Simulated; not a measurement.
```cif
data_nis2
_symmetry_space_group_name_H-M 'P 1'
_symmetry_Int_Tables_number 1
_cell_length_a 3.4051
_cell_length_b 3.4051
_cell_length_c 30.0000
_cell_angle_alpha 90.000
_cell_angle_beta 90.000
_cell_angle_gamma 120.000
_cell_volume 301.24
loop_
_atom_site_label
_atom_site_type_symbol
_atom_site_fract_x
_atom_site_fract_y
_atom_site_fract_z
_atom_site_occupancy
Ni1 Ni 0.33333 0.66667 0.33333 1
S2 S 0.66667 0.33333 0.36897 1
S3 S 0.66667 0.33333 0.29770 1
_calc_subject 'Lattice dynamics of NiS2 monolayer (2H)'
_calc_method 'DFT LDA, scalar-relativistic, plane waves, PAW'
_calc_program 'unnamed code'
_calc_settings_of_one_run 'cutoff 420 eV, 18×18×1 k-mesh, 6×6×1 q-mesh, Methfessel-Paxton occupations, smearing width 0.15 eV'
_calc_cost '5 runs, 13 min in all on 8 threads of Arm Neoverse V1, shared host (the runs of this entry)'
_calc_notes 'This run has no spin polarisation, although Ni can carry a moment. Values taken over the cell’s volume include its vacuum. The program’s warnings: eigensolver not converged. With no gap, or one that is small against the smearing, the frequencies hang on the k mesh and the smearing, most of all near Kohn anomalies. The phonon runs are without spin polarisation, although Ni often carries a moment. In a sheet or slab the interpolated bending branch near Γ is rough, since the rotational sum rule isn’t imposed. A phonon run warned that its eigensolver left some bands unconverged in a pass. The starting cell was built on a prototype and not taken from a measurement. These are harmonic frequencies at zero temperature: anharmonic shifts, linewidths and thermal expansion are left out.'
_calc_space_group_after_relaxation_within_0p01_a 'P-6m2'
_calc_area_per_atom '3.35 Å²'
_calc_electronic_character 'no gap on this mesh'
_calc_highest_optical_mode_at_the_zone_centre_no_lo_to_term '391 cm⁻¹'
_calc_lowest_optical_zone_centre_mode '178 cm⁻¹'
_calc_lowest_mode_on_the_q_mesh_acoustic_modes_at_gamma_apart '24.3 cm⁻¹'
_calc_highest_frequency_on_the_path_or_at_a_solved_wavevector '414 cm⁻¹'
_calc_zero_point_energy_per_atom '39 meV'
_calc_heat_capacity_at_300_k '22.6 J/(mol atoms K)'
_calc_vibrational_entropy_at_300_k '30.3 J/(mol atoms K)'
_calc_imaginary_modes_on_the_6x6x1_q_mesh 'none'
```

[Logs are printed without paths, hosts, clocks, repeated set-up lines and the standing remarks that a program may print on its own settings, such as how far it seeks lower states.]

[Hosts, paths, dates, database ids (printed as entryN), source tags and the programs' standing remarks are cut or masked in the printed files.]
